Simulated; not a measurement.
# A vacancy of Ge at several sites of amorphous Si0.7Ge0.3 (77 atoms), part 2 of 3

Aim: make a vacancy of Ge at several sites of amorphous Si0.7Ge0.3 (77 atoms), relax each, and compare their energies.

Kohn-Sham DFT, PBE, PAW (set soft_2), plane waves.

The cell: 54 Si and 23 Ge. The quench rate of 20 K/ps is orders of magnitude faster than experiment. The starting topology of bonds comes from the classical model. The Brillouin zone is sampled at Γ only, in a cell whose shortest periodic width is 12 Å.

So far. Step 2 (Single point at the start): The r.m.s. force at the start is 0.25 eV/Å. Step 3 (Relaxation): The relaxation converged after 15 steps, 2.70 eV below its start, with a largest force component of 0.040 eV/Å.

## 4. Single point at the relaxed geometry

One more single point at the end of the walk gives the fuller output and checks the residual forces.

input.yaml reads:

```yaml
crystal:
  lattice:
    - [11.8258, 0.0, 0.0]
    - [0.0, 11.8258, 0.0]
    - [0.0, 0.0, 11.8258]
  atoms:
    - { symbol: Si, position: [0.03821, 0.45298, 0.71086] }
    - { symbol: Si, position: [0.85195, 0.86649, 0.92146] }
    - { symbol: Si, position: [0.66441, 0.3545, 0.07474] }
    - { symbol: Si, position: [0.55544, 0.19656, 0.639] }
    - { symbol: Si, position: [0.70435, 0.73336, 0.89969] }
    - { symbol: Si, position: [0.76149, 0.5167, 0.14492] }
    [... 65 atom lines left out ...]
    - { symbol: Ge, position: [0.40152, 0.93919, 0.44124] }
    - { symbol: Ge, position: [0.30067, 0.99998, 0.78177] }
    - { symbol: Ge, position: [0.77945, 0.0554, 0.51502] }
    - { symbol: Ge, position: [0.315, 0.00571, 0.11494] }
    - { symbol: Ge, position: [0.43301, 0.45134, 0.33822] }
    - { symbol: Ge, position: [0.83449, 0.77788, 0.32086] }
kpoints:
  mp_grid: { grid: [1, 1, 1] }
hamiltonian:
  xc: pbe
scf:
  occupations: { method: gaussian, width: 0.05 }
output:
  forces: true
  stress: true
  populations: intrinsic
  dos:
    method: { smearing: { sigma: 0.08 } }
    de: 0.1
    projected: { site_lists: { Ge: [Ge], Si: [Si] } }
  eigenvalues: true
  write_density: true
  write_potential: true
  volumetric_format: npy
  elf: true
```

The run is started by

```sh
$ dft run input.yaml --threads 4 --pin off --max-ram 8192MiB --backend cpu --events-out ev --progress --plain --runs-dir out
```

Numbers of over 12 decimals in the logs are rounded to 6 here.

Log:

```text
[...]
Crystal: 77 atoms, lattice volume = 1653.833 Å³
Basis set: ecut = 420 eV, 32423 PW (Γ), exchange–correlation on 160×160×160 points (8 copies of the dense FFT grid, shifted against one another)
Bands: 346, of which v1, the nominal top of the filled ones, is band 269 counted from 1 (268 counted from 0)
Symmetry: 1 space group operations
[...]
k-points: 1
[...]
SCF iter   1: F=—  HF=-133097.937465 eV  |F-HF|=—  |Δ(HF+E_count)|=         —  Δρ=3.94e-3  dr2=8.40e-1  ethr=1.77e-3  ⟨swp⟩=6.0  Hψ=1400  notcnv=0  defer=18
[...]
SCF iter  11: F=-133097.795032 eV  HF=-133097.795032 eV  |F-HF|=1.49e-8  |Δ(HF+E_count)|=   8.19e-8  Δρ=8.45e-7  dr2=4.25e-8  ethr=1.86e-11  ⟨swp⟩=17.0  Hψ=2621  notcnv=0
SCF 1 converged in 11 iterations: F = -133097.795032 eV  dr2 = 4.25e-8
[...]
SCF converged after 11 iterations
Free energy (F): -133097.795032 eV
[...]
Internal energy: -133097.794913 eV  (E = F + TS)
E sigma→0 (E₀):  -133097.794973 eV
Entropy (-TS):   -0.000119 eV (-0.002 meV/atom)
Fermi energy:    6.696162 eV
[...]
--- Forces (eV/Å), atoms counted from 1 ---
  atom   1  Si    -0.03094120    -0.00479243    -0.00682658
  atom   2  Si     0.00041569    -0.01046414     0.00935568
  atom   3  Si    -0.00456931     0.00431482    -0.00201382
  atom   4  Si     0.00129753     0.00942541    -0.00221730
  atom   5  Si    -0.00265554     0.00396919     0.00997351
  atom   6  Si     0.00928556    -0.00080503     0.00199276
  atom   7  Si     0.00018916     0.00219575     0.00200500
  atom   8  Si    -0.02388445    -0.00487305    -0.01068688
  atom   9  Si     0.00272507    -0.00004316     0.00661472
  atom  10  Si     0.00218619     0.00407030    -0.00481676
  atom  11  Si    -0.00080775     0.00556284    -0.00350346
  atom  12  Si    -0.00277542    -0.00750476     0.00163021
  atom  13  Si     0.00546206    -0.00647532    -0.00333331
  atom  14  Si     0.01580322    -0.00781477     0.01252317
[...]
atom  76  Ge     0.00643691     0.01104687     0.02397553
  atom  77  Ge    -0.00715843    -0.00695231     0.01002079
  max |Σ_I F_I| component: 3.17e-5 eV/Å
--- Stress (GPa, compression-positive) ---
        1.018096      -1.149124      -1.311905
       -1.149124      -0.520061      -0.768334
       -1.311905      -0.768334       0.286489
  P = ⅓ Tr σ = 0.2615 GPa (2.615 kbar)
--- Band table (eV) ---
[...]
--- intrinsic populations: 77 sites ---
  site symbol       q [e]
     0     Si      3.9598
     1     Si      4.0518
     2     Si      4.0297
[...]
76     Ge     14.0490
  spilling = 0.000000 (of n_electrons = 538.000000)
```

The job ended after 27 s (4 threads of Arm Neoverse V1, shared host; peak memory 1.9 GiB; 1.8 min of CPU time).

The run gave:

* free energy: -133097.7950 eV
* free energy per atom: -1728.5428 eV/atom
* SCF cycles: 11
* pressure: 0.2615 GPa
* r.m.s. force component: 0.0095 eV/Å
* longest force: 0.04044 eV/Å
* Fermi energy: 6.696 eV
* gap (highest filled to lowest empty level): 0.2484 eV

Intrinsic-atomic-orbital charges by element and coordination:

```tsv
element	coordination	atoms	mean charge (e)	spread	least	most
Ge	all	23	-0.0436	0.0299	-0.102	0.0391
Ge	3	1	-0.0281	0	-0.0281	-0.0281
Ge	4	19	-0.0412	0.0305	-0.102	0.0391
Ge	5	3	-0.0642	0.0211	-0.0818	-0.0346
Si	all	54	0.0186	0.0334	-0.0518	0.0907
Si	4	48	0.0189	0.0325	-0.0518	0.0907
Si	5	6	0.0159	0.0393	-0.0353	0.0901
```

States in the cell by windows of 1 eV, zero at the Fermi level; the larger projections on atomic orbitals stand beside the total:

```tsv
from (eV)	to (eV)	total	Si p	Ge p	Si s	Ge s
-14	-13	0.0	0.0	0.0	0.0	0.0
-13	-12	2.0	0.0	0.0	1.3	0.7
-12	-11	12.2	2.2	0.9	5.7	3.3
-11	-10	24.5	5.4	2.2	10.7	6.1
-10	-9	16.7	4.0	1.5	7.0	4.1
-9	-8	23.9	6.1	2.2	9.9	5.5
-8	-7	23.2	6.9	2.9	9.6	3.7
-7	-6	20.0	7.8	2.6	6.9	2.5
-6	-5	16.5	7.4	3.1	4.3	1.6
-5	-4	24.2	13.9	5.2	3.8	1.1
-4	-3	34.3	21.3	8.7	2.9	1.1
-3	-2	49.5	31.6	13.5	2.6	1.1
-2	-1	40.8	26.1	11.6	1.8	0.7
-1	0	20.3	12.2	5.6	1.4	0.7
0	1	19.9	9.5	4.3	3.2	1.7
1	2	37.9	17.2	7.7	6.1	3.0
2	3	45.9	21.5	9.6	5.8	2.1
```

The curve was stored every 0.10 eV, coarse against its broadening of 0.08 eV, so these counts are rough.

Between -25 and -14 eV lie 230 more states.

The levels nearest the highest filled one (over half full), pooled over k-points and spins:

```tsv
level less the highest filled one (eV)	occupation
-0.521	2
-0.451	2
-0.278	2
-0.218	2
-0.0359	2
0	2
0.248	0
0.348	0
0.471	0
0.483	0
0.719	0
0.775	0
```

Electrostatic potential energy in the bc plane at fractional x = 0.719, with atoms of Si and Ge within 0.2 Å of it. With pseudopotentials it is smooth inside the atoms' cores, unlike the true potential.

Values in eV, 13 rows by 16 columns, each cell a mean:
```
  0   5   9  10   7   2   4   9  10  10   4 -19 -13   6   9   6
-38 -15   8  10   8   5   3   4   8   8   0 -32 -25   5   8 -12
-18  -3   9  10  10   5 -19 -27  -2   0  -2   2   5   9   9  -1
 -2   4   9  10  10   6 -13 -19   1   1   0   8  10  10  10   5
 -4   3   9  10   7  -2  -2   6   9   9   8   7   8  10   9   4
 -2  -2   7   9   1 -23 -19   5  10  10   7   2   5   9  10   7
 -8  -9   5   3   1  -2   1   8   9   9   8   6   7  10   9   6
  1   6   6 -12 -13   5   9   9   5  -3   3   9   9   8  -2  -9
 -8   8   8   1   1   8  10   9 -12 -39 -19   7   8   5 -20 -34
 -2  -1   5  -8  -9   6  10   8   0 -14  -2   8   8   8   0  -6
-26 -37  -5   1   0   6   7  -4 -20  -1   3  -1   6  10  10   5
 -6 -14   4   9   5 -12  -6  -5 -20  -1 -21 -38  -9   9  10   8
  8   8   9  10   6  -8  -3   7   7   8  -5 -19   0   9  10  10
```
Columns run along b (11.8 Å; values clipped at the 3rd and 97th percentile), rows up along c (11.8 Å). Atoms in or near the plane, at fractional coordinates: Si at (0.73, 0.90), Si at (0.59, 0.33), Si at (0.70, 0.09), Si at (0.07, 0.17), Ge at (0.95, 0.34), Ge at (0.44, 0.77).

ELF in the bc plane at fractional x = 0.719, with atoms of Si and Ge within 0.2 Å of it. It is the smooth field of the valence electrons, not physical close to the nuclei.

Values, 13 rows by 16 columns, each cell a mean:
```
0.61 0.52 0.22 0.12 0.42 0.74 0.63 0.20 0.03 0.17 0.67 0.69 0.58 0.48 0.24 0.43
0.37 0.51 0.43 0.17 0.23 0.57 0.67 0.39 0.21 0.39 0.78 0.51 0.50 0.62 0.40 0.56
0.76 0.63 0.25 0.05 0.12 0.51 0.31 0.17 0.57 0.68 0.79 0.77 0.43 0.20 0.20 0.66
0.81 0.61 0.17 0.04 0.11 0.44 0.37 0.26 0.60 0.67 0.59 0.42 0.10 0.04 0.13 0.59
0.77 0.60 0.20 0.10 0.28 0.43 0.54 0.42 0.18 0.23 0.43 0.52 0.36 0.10 0.15 0.57
0.63 0.53 0.30 0.16 0.38 0.23 0.28 0.35 0.09 0.09 0.49 0.89 0.80 0.25 0.08 0.48
0.42 0.38 0.54 0.43 0.52 0.52 0.37 0.27 0.21 0.17 0.25 0.57 0.50 0.14 0.11 0.45
0.57 0.36 0.44 0.38 0.38 0.44 0.14 0.17 0.58 0.60 0.36 0.20 0.15 0.21 0.31 0.41
0.38 0.20 0.26 0.63 0.73 0.49 0.06 0.26 0.61 0.39 0.58 0.55 0.30 0.43 0.25 0.06
0.76 0.54 0.65 0.67 0.68 0.50 0.11 0.46 0.83 0.64 0.48 0.29 0.17 0.24 0.34 0.51
0.58 0.34 0.70 0.61 0.73 0.67 0.46 0.67 0.53 0.59 0.42 0.38 0.36 0.12 0.12 0.61
0.62 0.51 0.35 0.21 0.61 0.56 0.68 0.86 0.58 0.84 0.65 0.36 0.60 0.27 0.04 0.35
0.34 0.30 0.11 0.09 0.59 0.84 0.70 0.47 0.36 0.49 0.67 0.74 0.63 0.17 0.04 0.12
```
Columns run along b (11.8 Å), rows up along c (11.8 Å). Atoms in or near the plane, at fractional coordinates: Si at (0.73, 0.90), Si at (0.59, 0.33), Si at (0.70, 0.09), Si at (0.07, 0.17), Ge at (0.95, 0.34), Ge at (0.44, 0.77).

Between filled and empty levels lie 0.248 eV (at Γ alone); a semilocal functional tends to put such gaps too low. In a disordered cell it changes from sample to sample, and tail or defect levels can set it. Mean intrinsic-atomic-orbital charges: Ge -0.04, Si +0.02 e. Charges this small depend on the projection, at times even in sign. Within 0.4 eV of the Fermi level the largest share is Si p (56 % of the projected weight).

## 5. Vacancy of Ge, site Ge67

The site has 3 bonded neighbours (Si2Ge) at 2.55 Å on average, by cutoffs that count no bonds between two metal atoms or like ions. The change is made in the relaxed cell and the atoms are relaxed again.

input.yaml reads:

```yaml
crystal:
  lattice:
    - [11.8258, 0.0, 0.0]
    - [0.0, 11.8258, 0.0]
    - [0.0, 0.0, 11.8258]
  atoms:
    [... atom lines 1 to 63 left out ...]
    - { symbol: Ge, position: [0.99265, 0.29136, 0.40809] }
    - { symbol: Ge, position: [0.68002, 0.36037, 0.5705] }
    - { symbol: Ge, position: [0.88842, 0.56546, 0.46246] }
    - { symbol: Ge, position: [0.26787, 0.90148, 0.28842] }
    - { symbol: Ge, position: [0.51558, 0.78034, 0.86451] }
    - { symbol: Ge, position: [0.25897, 0.21364, 0.53757] }
    - { symbol: Ge, position: [0.70279, 0.44036, 0.77072] }
    [... atom lines 71 to 76 left out ...]
kpoints:
  mp_grid: { grid: [1, 1, 1] }
hamiltonian:
  xc: pbe
scf:
  occupations: { method: gaussian, width: 0.05 }
output:
  forces: true
  eigenvalues: true
relax:
  f_tol: 0.05
  max_steps: 90
```

Log:

```text
[...]
Crystal: 76 atoms, lattice volume = 1653.833 Å³
Basis set: ecut = 420 eV, 32423 PW (Γ), exchange–correlation on 160×160×160 points (8 copies of the dense FFT grid, shifted against one another)
Bands: 338, of which v1, the nominal top of the filled ones, is band 262 counted from 1 (261 counted from 0)
Symmetry: 1 space group operations
[...]
k-points: 1
[...]
SCF iter   1: F=—  HF=-128801.889115 eV  |F-HF|=—  |Δ(HF+E_count)|=         —  Δρ=3.46e-3  dr2=5.51e-1  ethr=1.77e-3  ⟨swp⟩=6.0  Hψ=1373  notcnv=0  defer=20
[...]
SCF iter   8: F=-128801.799825 eV  HF=-128801.799847 eV  |F-HF|=2.19e-5  |Δ(HF+E_count)|=   7.02e-6  Δρ=2.16e-5  dr2=2.71e-5  ethr=1.19e-8  ⟨swp⟩=11.0  Hψ=1564  notcnv=0
SCF 1 converged in 8 iterations: F = -128801.799825 eV  dr2 = 2.71e-5
[...]
relax step   1: F+E_penalty+E_count = -128801.79982542 eV  Δ(F+E_penalty+E_count) = +0.000e0 eV  max|allowed force component| = 5.945e-1 eV/Å  Δτ_max = 0.0000 Å  (8 SCF iters, dr2 threshold 6.25e-5 eV, accepted)
[...]
relax step   2: F+E_penalty+E_count = -128802.06975314 eV  Δ(F+E_penalty+E_count) = -2.699e-1 eV  max|allowed force component| = 1.809e-1 eV/Å  Δτ_max = 0.1213 Å  (8 SCF iters, dr2 threshold 2.21e-5 eV, accepted)
[...]
relax step   3: F+E_penalty+E_count = -128802.14836351 eV  Δ(F+E_penalty+E_count) = -7.861e-2 eV  max|allowed force component| = 1.477e-1 eV/Å  Δτ_max = 0.0864 Å  (10 SCF iters, accepted)
relax step   4: F+E_penalty+E_count = -128802.18416698 eV  Δ(F+E_penalty+E_count) = -3.580e-2 eV  max|allowed force component| = 1.112e-1 eV/Å  Δτ_max = 0.0938 Å  (9 SCF iters, accepted)
relax step   5: F+E_penalty+E_count = -128802.22212018 eV  Δ(F+E_penalty+E_count) = -3.795e-2 eV  max|allowed force component| = 1.794e-1 eV/Å  Δτ_max = 0.1950 Å  (6 SCF iters, dr2 threshold 7.00e-6 eV, accepted)
relax step   6: F+E_penalty+E_count = -128802.28628263 eV  Δ(F+E_penalty+E_count) = -6.416e-2 eV  max|allowed force component| = 2.137e-1 eV/Å  Δτ_max = 0.1952 Å  (6 SCF iters, dr2 threshold 1.82e-5 eV, accepted)
relax step   7: F+E_penalty+E_count = -128802.37431485 eV  Δ(F+E_penalty+E_count) = -8.803e-2 eV  max|allowed force component| = 2.780e-1 eV/Å  Δτ_max = 0.1957 Å  (6 SCF iters, dr2 threshold 4.57e-5 eV, accepted)
relax step   8: F+E_penalty+E_count = -128802.47400604 eV  Δ(F+E_penalty+E_count) = -9.969e-2 eV  max|allowed force component| = 3.090e-1 eV/Å  Δτ_max = 0.1955 Å  (5 SCF iters, dr2 threshold 7.73e-5 eV, accepted)
relax step   9: F+E_penalty+E_count = -128802.57417936 eV  Δ(F+E_penalty+E_count) = -1.002e-1 eV  max|allowed force component| = 3.834e-1 eV/Å  Δτ_max = 0.1950 Å  (6 SCF iters, dr2 threshold 9.55e-5 eV, accepted)
relax step  10: F+E_penalty+E_count = -128802.61923000 eV  Δ(F+E_penalty+E_count) = -4.505e-2 eV  max|allowed force component| = 9.670e-2 eV/Å  Δτ_max = 0.1107 Å  (5 SCF iters, dr2 threshold 1.00e-4 eV, accepted)
relax step  11: F+E_penalty+E_count = -128802.62860693 eV  Δ(F+E_penalty+E_count) = -9.377e-3 eV  max|allowed force component| = 1.202e-1 eV/Å  Δτ_max = 0.0452 Å  (9 SCF iters, accepted)
[...]
relax step  12: F+E_penalty+E_count = -128802.63575072 eV  Δ(F+E_penalty+E_count) = -7.144e-3 eV  max|allowed force component| = 2.680e-2 eV/Å  Δτ_max = 0.0374 Å  (8 SCF iters, accepted)
SCF converged after 8 iterations
Free energy (F): -128802.635751 eV
[...]
Internal energy: -128802.635535 eV  (E = F + TS)
E sigma→0 (E₀):  -128802.635643 eV
Entropy (-TS):   -0.000215 eV (-0.003 meV/atom)
Fermi energy:    6.557951 eV
[...]
--- Forces (eV/Å), atoms counted from 1 ---
  atom   1  Si    -0.00078787     0.00066282     0.00528485
  atom   2  Si    -0.00591340     0.00039741     0.01242657
  atom   3  Si    -0.00232887    -0.00972849    -0.00777693
  atom   4  Si    -0.00329055    -0.00622860     0.00148544
  atom   5  Si     0.00155037    -0.00119793    -0.00846270
  atom   6  Si    -0.01187665     0.01835455     0.01555079
  atom   7  Si     0.00104496    -0.00311980    -0.00275924
  atom   8  Si     0.00447009    -0.00615713    -0.00273332
  atom   9  Si     0.00731644    -0.00100170     0.00481008
  atom  10  Si     0.00321150    -0.00012562    -0.00136267
  atom  11  Si    -0.00452656     0.00843099     0.00299615
  atom  12  Si     0.00140592     0.00770601     0.00858336
  atom  13  Si    -0.00087384    -0.00168007    -0.00533296
  atom  14  Si    -0.00206029    -0.00715546    -0.00545523
[...]
atom  75  Ge    -0.00201767    -0.00603380    -0.00580073
  atom  76  Ge     0.00308744    -0.00312551     0.01616286
  max |Σ_I F_I| component: 4.60e-5 eV/Å
--- Band table (eV) ---
[...]
--- Relaxed structure (12 steps of the walk, 12 accepted, 0 SCFs on fresh bases) ---
  F+E_penalty+E_count = -128802.63575072 eV   max|allowed force component| = 2.680e-2 eV/Å
  atoms:
    - { symbol: Si, position: [0.040424, 0.458116, 0.717570] }
    - { symbol: Si, position: [0.841999, 0.870308, 0.920136] }
    - { symbol: Si, position: [0.669026, 0.350001, 0.077294] }
    - { symbol: Si, position: [0.558012, 0.194935, 0.637175] }
[...]
- { symbol: Ge, position: [0.833402, 0.775337, 0.317341] }
```

Run time: 3.4 min. Hardware: 4 threads; peak memory 2 GiB; 13 min of CPU time.

The relaxation converged after 12 steps, 0.836 eV below its start, with a largest force component of 0.027 eV/Å.

The surroundings of the place of the removed atom, after relaxation: 10 atoms, nearest first, with positions taken from that point. Atoms keep their numbers of the cell before the removal, where the removed atom was number 67.

```tsv
atom	x	y	z	distance (Å)	bonds
Si43	-1.10	-1.92	-0.69	2.32	3
Ge64	0.19	-0.18	2.75	2.77	4
Si36	1.87	1.40	1.73	2.90	4
Ge55	-0.26	2.36	-1.83	3.00	5
Si35	3.10	0.89	-0.31	3.24	4
Si14	1.92	1.32	-2.30	3.28	4
Ge58	-2.25	-0.73	2.60	3.52	4
Si6	-2.55	2.50	-0.47	3.60	4
Si50	-2.01	0.57	-3.00	3.66	4
Si45	-1.29	-1.66	-3.05	3.71	4
```

The column of bonds counts only the pairs Si-Si within 2.83 Å, Si-Ge within 2.98 Å, Ge-Ge within 2.93 Å; other neighbours, such as metal atoms beside each other in a compound, aren't counted, and periodic images can show an atom twice.

The largest move is 0.95 Å, by Si35.

(Continued in part 3 of 3.)

[Logs are printed without paths, hosts, clocks, repeated set-up lines and the standing remarks that a program may print on its own settings, such as how far it seeks lower states.]

[Hosts, paths, dates, database ids (printed as entryN), source tags and the programs' standing remarks are cut or masked in the printed files.]
